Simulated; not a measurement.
## alpha-In2S3 ferroelectric layer monolayer: dipole of the cell against applied field, fitted and tested on a withheld row

System: alpha-In2S3 ferroelectric layer monolayer, 3 S and 2 In in the cell. Cell as run: a = 3.823, b = 3.823, c = 24.306 Å, angles 90.0, 90.0, 120.0°, 5 atoms. From the study “Alpha-In2S3 ferroelectric layer monolayer in a perpendicular field”.

Method: plane-wave DFT, LDA, built-in PAW; response to a field along the normal, atoms held. Semilocal functionals give gaps that are too small, and excitons are not included. The field series itself is without spin-orbit coupling.

The table, with one value held back:

```tsv
applied field (V/Å)	dipole of the cell (e·Å)
-0.2	-0.2154
-0.1	-0.1610
0	?
0.1	-0.0521
0.2	0.0024
0.35	0.0844
```

Fit the rows given and predict the dipole of the cell at applied field = 0 V/Å.

**Law.** In a weak field the induced dipole is proportional to the field, so the points should lie on a straight line whose intercept is the permanent dipole. In symbols, p = c0 + c1 F, with dipole of the cell in e·Å.

**Fit.** Least squares on 5 rows: the means are 0.07 for F and -0.06834 for the value; the sums about the means are Sxx = 0.198 and Sxy = 0.107909. So c1 = Sxy/Sxx = 0.544995 and c0 = -0.06834 − c1 × 0.07 = -0.10649.

```tsv
applied field (V/Å)	computed	fit	computed − fit
-0.2	-0.2154	-0.21549	0.00009
-0.1	-0.1610	-0.16099	-0.00001
0.1	-0.0521	-0.05199	-0.00011
0.2	0.0024	0.00251	-0.00011
0.35	0.0844	0.08426	0.00014
```

The slope, 0.545 e Å²/V, is the response of the cell; times 14.40 eV Å it is a polarisability volume α of 7.85 Å³. Over the cell's area of 12.65 Å², 4πα/A = 7.79 Å, which in a slab model is d (1 − 1/ε).

**Prediction.** At applied field = 0 V/Å the law predicts -0.10649 e·Å. The computed value is -0.1066 e·Å, 0.00011 below the prediction (0.1 % of it). The row lies between fitted rows, so this is an interpolation. The miss is about equal to the rms residual of the fit, 0.00010.

Measured cost of this study's runs, whether or not they are used above (LDA, In2S3, 5 atoms, k-mesh 12×12×1, cutoff 420 eV), all on 4 threads of AMD EPYC 7R43 (Zen 3), shared host:

| run | runs | wall time |
| --- | --- | --- |
| SCF, bands and DOS | 2 | 28 to 32 s each |
| SCF and bands | 4 | 14 to 16 s each |

[Logs are printed without paths, hosts, clocks, repeated set-up lines and the standing remarks that a program may print on its own settings, such as how far it seeks lower states.]

[Hosts, paths, dates, database ids (printed as entryN), source tags and the programs' standing remarks are cut or masked in the printed files.]

[Maps of the electrostatic potential energy from the program leave out the sawtooth potential of an applied field or a dipole correction, so their vacuum need not be flat; planar profiles and work functions include it.]
